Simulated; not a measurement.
## LiBeF3 (model cell, started as cubic perovskite with Be in the octahedra), mode at Γ of 208.5i cm⁻¹, pattern of space group no. 38: energy from the parent against largest atomic shift, fitted and tested on a withheld row

System: LiBeF3 (model cell, started as cubic perovskite with Be in the octahedra), mode at Γ of 208.5i cm⁻¹, pattern of space group no. 38, 1 Li, 1 Be and 3 F in the cell. Cell as run: a = 3.497, b = 3.497, c = 3.497 Å, angles 90.0, 90.0, 90.0°, 5 atoms. From the study “LiBeF3 (model cell, started as cubic perovskite with Be in the octahedra): a soft mode frozen in”.

Method: DFT PBE, scalar-relativistic, plane waves, PAW; PAW set soft_1. Settings shared by all rows: cutoff 420 eV. Each path keeps the symmetry of its pattern, so a lower phase may lie along a pattern not tried. The starting cell was built on a prototype and not taken from a measurement, so the phase need not exist.

Computed values, one withheld:

```csv
largest atomic shift (Å),energy from the parent (meV/atom)
0,0.00
0.04,-0.24
0.08,-0.94
0.14,-2.81
0.22,-6.62
0.32,?
0.45,-19.49
0.6,-15.91
```

**Question.** Fit the rows given and predict the energy from the parent at largest atomic shift = 0.32 Å.

**Law.** Measured from the parent, where it is zero, the energy is expanded in even powers of the amplitude, as for a mode whose two signs are alike. In symbols, E = c2 u² + c4 u⁴ + c6 u⁶, with energy from the parent in meV/atom.

**Fit.** Least squares on 6 rows gives c2 = -147.453, c4 = 209.218 and c6 = 215.586.

```csv
largest atomic shift (Å),computed,fit,computed − fit
0.04,-0.24,-0.235,-0.005
0.08,-0.94,-0.935,-0.005
0.14,-2.81,-2.808,-0.002
0.22,-6.62,-6.622,0.002
0.45,-19.49,-19.490,0.000
0.6,-15.91,-15.910,0.000
```

The quadratic term is negative, so the parent is unstable along this mode; the fit's minimum lies at u = 0.503 Å, 20.4 meV/atom down.

**Prediction.** At largest atomic shift = 0.32 Å the law predicts -12.674 meV/atom. The computed value is -12.65 meV/atom, 0.024 above the prediction (0.2 % of it). The row lies between fitted rows, so this is an interpolation. The miss is 8 times the rms residual of the fit, 0.003.

Measured cost of this study's runs, whether or not they are used above (PBE, LiBeF3, 5 atoms, cutoff 420 eV), all on 4 threads of Arm Neoverse V1, shared host:

| run | k-mesh | q-mesh | runs | wall time |
| --- | --- | --- | --- | --- |
| SCF | 6×6×6 | – | 1 | 0.46 s |
| cell relaxation | 6×6×6 | – | 3 | 2.2 to 38 s each |
| cell relaxation | 8×8×8 | – | 3 | 1.2 s to 3.6 min each |
| DFPT phonons | 8×8×8 | – | 1 | 18 s |
| DFPT phonons | 8×8×8 | 4×4×4 | 1 | 3.8 min |
| SCF | 8×8×8 | – | 25 | 0.6 to 3.1 s each |
| DFPT phonons | 6×6×6 | – | 2 | 31 to 58 s each |

[Logs are printed without paths, hosts, clocks, repeated set-up lines and the standing remarks that a program may print on its own settings, such as how far it seeks lower states.]

[Hosts, paths, dates, database ids (printed as entryN), source tags and the programs' standing remarks are cut or masked in the printed files.]
